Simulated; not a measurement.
# Zn(0001) / 4.5 Å / 2 layers Pt(111) / 4.5 Å / Zn(0001) under bias, part 2 of 2

Aim: the current through Zn(0001) / 4.5 Å / 2 layers Pt(111) / 4.5 Å / Zn(0001) against voltage, with the density solved under bias.

unnamed code; plane-wave DFT, PBE, PAW files; density and current solved under bias between two reservoirs (Landauer), atoms on ideal sites; PAW set soft_1.

So far. Step 2 (With a voltage probe of 50 meV): The biased cycles converged, and the potential of a lead differs from one period to the next by at most 59 meV, more than the few hundredths of an eV wanted.

## (3) Coherent transport alone

The probe is taken away, which leaves coherent transport: elastic scattering and the film's resonances stay, the loss of phase and energy in the film goes, and states bound in the film are filled by rule, by the side they lie on.

The input, input.yaml:

```yaml
crystal:
  lattice:
    - [2.6648, 0.0, 0.0]
    - [-1.3324, 2.307784496, 0.0]
    - [0.0, 0.0, 69.9723903272]
  atoms:
    - { symbol: Zn, position: [0.3333333333, 0.6666666667, 0.100039458] }
    - { symbol: Zn, position: [0.6666666667, 0.3333333333, 0.1353869713] }
    - { symbol: Zn, position: [0.3333333333, 0.6666666667, 0.1707344846] }
    - { symbol: Zn, position: [0.6666666667, 0.3333333333, 0.206081998] }
    - { symbol: Zn, position: [0.3333333333, 0.6666666667, 0.2414295113] }
    - { symbol: Zn, position: [0.6666666667, 0.3333333333, 0.2767770246] }
    - { symbol: Zn, position: [0.3333333333, 0.6666666667, 0.3121245379] }
    - { symbol: Zn, position: [0.6666666667, 0.3333333333, 0.3474720513] }
    - { symbol: Zn, position: [0.3333333333, 0.6666666667, 0.3828195646] }
    - { symbol: Zn, position: [0.6666666667, 0.3333333333, 0.4181670779] }
    - { symbol: Pt, position: [0.3333333333, 0.6666666667, 0.4824781581] }
    - { symbol: Pt, position: [0.6666666667, 0.3333333333, 0.5175218419] }
    - { symbol: Zn, position: [0.6666666667, 0.3333333333, 0.5818329221] }
    - { symbol: Zn, position: [0.3333333333, 0.6666666667, 0.6171804354] }
    - { symbol: Zn, position: [0.6666666667, 0.3333333333, 0.6525279487] }
    - { symbol: Zn, position: [0.3333333333, 0.6666666667, 0.6878754621] }
    - { symbol: Zn, position: [0.6666666667, 0.3333333333, 0.7232229754] }
    - { symbol: Zn, position: [0.3333333333, 0.6666666667, 0.7585704887] }
    - { symbol: Zn, position: [0.6666666667, 0.3333333333, 0.793918002] }
    - { symbol: Zn, position: [0.3333333333, 0.6666666667, 0.8292655154] }
    - { symbol: Zn, position: [0.6666666667, 0.3333333333, 0.8646130287] }
    - { symbol: Zn, position: [0.3333333333, 0.6666666667, 0.899960542] }
kpoints:
  mp_grid: { grid: [8, 8, 1] }
hamiltonian:
  xc: pbe
  pseudopotentials: { kind: paw, paw: { folder: soft_1 } }
scf:
  occupations: { method: fermi_dirac, width: 0.1 }
  max_iter: 80
output:
  current_voltage:
    leads: [[4, 6], [16, 18]]
    bias: [0.5]
    kmesh: [16, 16]
    de: 0.036
    electrode_ends: [9, 12]
  write_potential: true
  write_density: true
  volumetric_format: npy
```

Launch:

```console
dft run input.yaml --threads 4 --pin off --max-ram 15360MiB --backend cpu --events-out ev --progress --plain --runs-dir out
```

Numbers of over 12 decimals in the logs are rounded to 6 here.

The program printed:

```text
[...]
Crystal: 22 atoms, lattice volume = 430.315 Å³
Basis set: ecut = 420 eV, 8579 PW (Γ)
Bands: 166, of which v1, the nominal top of the filled ones, is band 138 counted from 1 (137 counted from 0)
Symmetry: 6 space group operations
[...]
k-points: 10 of 64 (time reversal used)
[...]
SCF iter   1: F=—  HF=-91431.291969 eV  |F-HF|=—  |Δ(HF+E_count)|=         —  Δρ=5.04e-2  dr2=7.88e1  ethr=3.10e-3  ⟨swp⟩=8.6  Hψ=8095  notcnv=0  defer=70
[...]
SCF iter  12: F=-91428.335657 eV  HF=-91428.335657 eV  |F-HF|=1.30e-8  |Δ(HF+E_count)|=   1.55e-8  Δρ=2.59e-6  dr2=4.75e-8  ethr=3.62e-11  ⟨swp⟩=14.4  Hψ=7851  notcnv=0
SCF 1 converged in 12 iterations: F = -91428.335657 eV  dr2 = 4.75e-8
[...]
bias +0 V, iteration  1: dr2 4.88e-2 eV, mean Fermi level 8.3490 eV
bias +0 V, iteration  2: dr2 1.37e-3 eV, mean Fermi level 8.3441 eV
bias +0 V, iteration  3: dr2 9.71e-4 eV, mean Fermi level 8.3460 eV
bias +0 V, iteration  4: dr2 9.16e-5 eV, mean Fermi level 8.3456 eV
bias +0 V, iteration  5: dr2 7.22e-6 eV, mean Fermi level 8.3454 eV
bias +0 V, iteration  6: dr2 6.01e-7 eV, mean Fermi level 8.3454 eV
bias +0 V, iteration  7: dr2 3.61e-7 eV, mean Fermi level 8.3454 eV
bias +0 V, iteration  8: dr2 3.21e-8 eV, mean Fermi level 8.3454 eV
bias +0.5 V, iteration  1: dr2 7.17e1 eV, mean Fermi level 8.3686 eV
bias +0.5 V, iteration  2: dr2 1.51e1 eV, mean Fermi level 8.3409 eV
bias +0.5 V, iteration  3: dr2 2.26e-1 eV, mean Fermi level 8.3455 eV
bias +0.5 V, iteration  4: dr2 1.77e-2 eV, mean Fermi level 8.3425 eV
bias +0.5 V, iteration  5: dr2 3.53e-4 eV, mean Fermi level 8.3407 eV
bias +0.5 V, iteration  6: dr2 2.42e-4 eV, mean Fermi level 8.3409 eV
bias +0.5 V, iteration  7: dr2 7.28e-5 eV, mean Fermi level 8.3409 eV
bias +0.5 V, iteration  8: dr2 6.35e-6 eV, mean Fermi level 8.3409 eV
bias +0.5 V, iteration  9: dr2 1.60e-7 eV, mean Fermi level 8.3410 eV
bias +0.5 V, iteration 10: dr2 3.15e-8 eV, mean Fermi level 8.3410 eV
transmission: 144 of 1440 steps passed
transmission: 288 of 1440 steps passed
[...]
transmission: 1470 of 1470 steps passed
[...]
SCF converged after 12 iterations
Free energy (F): -91428.335657 eV
[...]
Internal energy: -91428.015876 eV  (E = F + TS)
E sigma→0 (E₀):  -91428.175766 eV
Entropy (-TS):   -0.319781 eV (-14.536 meV/atom)
Fermi energy:    8.349726 eV
[...]
--- Band table (eV; the first three rows and the last of 10) ---
  k-point 0: bands = [... 134 lower, 5.1043, 5.3918, 5.4218, 6.4641, 6.8482, 7.0000, 7.6556, 7.6556, ... 24 higher]
  k-point 1: bands = [... 134 lower, 5.5774, 5.9183, 6.0211, 6.2209, 6.8579, 7.3367, 7.3958, 7.4633, ... 24 higher]
  k-point 2: bands = [... 134 lower, 6.3626, 6.6399, 6.8086, 7.2355, 7.6711, 7.6962, 8.1744, 8.4320, ... 24 higher]
  k-point 9: bands = [... 134 lower, 8.6200, 8.6201, 8.6476, 8.6480, 9.7629, 9.7630, 9.7901, 9.7905, ... 24 higher]
--- Current–voltage curve ---
[...]
electrodes : end at 29.26 and 40.71 Å
  density    : 198 bands, filled at a thermal energy of 1.000e-1 eV; current at 300 K
[...]
At 0 V the conductance is 6.8749e-6 S, 1.1179e14 S/m².
  At 0.5 V, more electrons lie in bound states, which couple to no lead and are filled by their side, than have moved since 0 V: before a thin film that holds them the field can be low. See output.current_voltage.electrode_ends.
```

Elapsed: 4.2 min, on 4 threads of Arm Neoverse V1, shared host; peak memory 2.3 GiB; 15 min of CPU time.

Numbers from this step:

```yaml
conductance_at_0_v: 1.12e14 S/m²
conductance_at_0_v_per_cell: 0.08873 G₀
current_at_0p5_v: 2.37e-6 A
voltage_drop_at_0p5_v: 0.4790 V
i_v_at_the_lowest_positive_bias_per_cell: 0.06110 G₀
```

Cell area 6.150 Å². The current through one cell, I by bias:

```
bias (V)  current through one cell, I (μA)
   0.000                                 0
   0.500                              2.37
```

Curves for up to five of the biases; the window between the two Fermi levels is ±V/2. Table of transmission per spin, zone mean by energy, zero at the mean Fermi level; read off at these points:

```
energy (eV)     0 V   0.5 V
     -0.540       -  0.0523
     -0.504       -  0.0427
     -0.468       -  0.0389
     -0.432       -  0.0476
     -0.396       -  0.0763
     -0.360       -  0.0766
     -0.324       -  0.0653
     -0.288  0.0629  0.0492
     -0.252  0.0301  0.0724
     -0.216  0.0266  0.0257
     -0.180  0.0337  0.0277
     -0.144  0.0310  0.0319
     -0.108  0.0288  0.0297
     -0.072  0.0488  0.0297
     -0.036  0.0758  0.0682
      0.000   0.155  0.0608
      0.036   0.117  0.0856
      0.072  0.0942   0.118
      0.108  0.0995  0.0973
      0.144  0.0852  0.0957
      0.180  0.0682  0.0796
      0.216  0.0542  0.0630
      0.252  0.0456  0.0501
      0.288  0.0426  0.0428
      0.324       -  0.0406
      0.360       -  0.0442
      0.396       -  0.0534
      0.432       -  0.0712
      0.468       -  0.0972
      0.504       -   0.116
      0.540       -   0.108
```

Table of open channels of the leads at 0 V, zone mean by energy, zero at the Fermi level:

```
energy (eV)  channels left  channels right
     -0.288          0.730           0.730
     -0.252          0.730           0.730
     -0.216          0.730           0.730
     -0.180          0.730           0.730
     -0.144          0.730           0.730
     -0.108          0.684           0.684
     -0.072          0.684           0.684
     -0.036          0.684           0.684
      0.000          0.660           0.660
      0.036          0.660           0.660
      0.072          0.660           0.660
      0.108          0.660           0.660
      0.144          0.637           0.637
      0.180          0.637           0.637
      0.216          0.637           0.637
      0.252          0.602           0.602
      0.288          0.566           0.566
```

The Hartree potential energy less that at 0 V, planar mean, 0.5 V by z:

z (Å), Hartree potential energy less that at 0 V, planar mean, 0.5 V (eV) and a bar from the least value:
```
        0     -0.008 ###############
        2      0.083 ####################
        4      0.172 ##########################
        6      0.238 ##############################
        8      0.242 ##############################
       10      0.242 ##############################
       12      0.241 ##############################
       14      0.239 ##############################
       16      0.236 ##############################
       18      0.234 ##############################
       20      0.236 ##############################
       22      0.238 ##############################
       24      0.236 ##############################
       26      0.234 #############################
       28      0.232 #############################
       30      0.223 #############################
       32      0.090 #####################
       34      0.063 ###################
       36      0.063 ###################
       38     -0.007 ###############
       40     -0.232 #
       42     -0.243 #
       44     -0.245 
       46     -0.247 
       48     -0.247 
       50     -0.241 #
       52     -0.240 #
       54     -0.243 #
       56     -0.248 
       58     -0.252 
       60     -0.253 
       62     -0.250 
       64     -0.244 #
       66     -0.185 ####
       68     -0.097 #########
```

The conductance at 0 V is 1.1e14 S/m², 18 % over the 9.4e13 S/m² of the last finished run.

## (4) What came out

| Property | Result |
| --- | --- |
| conductance at 0 V, with the probe | 9.4e13 S/m² |
| current density at 0.5 V, with the probe | 3.97e13 A/m² |
| voltage drop at 0.5 V, with the probe | 0.470 V |

What this shows: With the voltage probe the junction passes 4.0e13 A/m² at 0.5 V and has a conductance of 9.4e13 S/m² at 0 V. With 0.075 G0 per surface cell the junction lies between tunnelling and contact. 94.0 % of the bias falls between the cuts in the two leads at 0.5 V, the rest at the reservoirs. The leads' potential fails to repeat by up to 59 meV, more than the few hundredths of an eV wanted. On every other k-point the current with the probe differs by up to 13 % (at 0.5 V), so the mesh isn't converged. On every other k-point the current without the probe differs by up to 24 % (at 0.5 V), so the mesh isn't converged. With the voltage probe the current at 0.5 V is 1.03 times that of coherent transport alone, a difference no larger than the currents' own change on the half mesh. Spin-orbit coupling is left out, which matters for Pt. Pt(111) is compressed by 3.9 % in plane to fit Zn(0001), at its own atomic volume.

[Logs are printed without paths, hosts, clocks, repeated set-up lines and the standing remarks that a program may print on its own settings, such as how far it seeks lower states.]

[Hosts, paths, dates, database ids (printed as entryN), source tags and the programs' standing remarks are cut or masked in the printed files.]
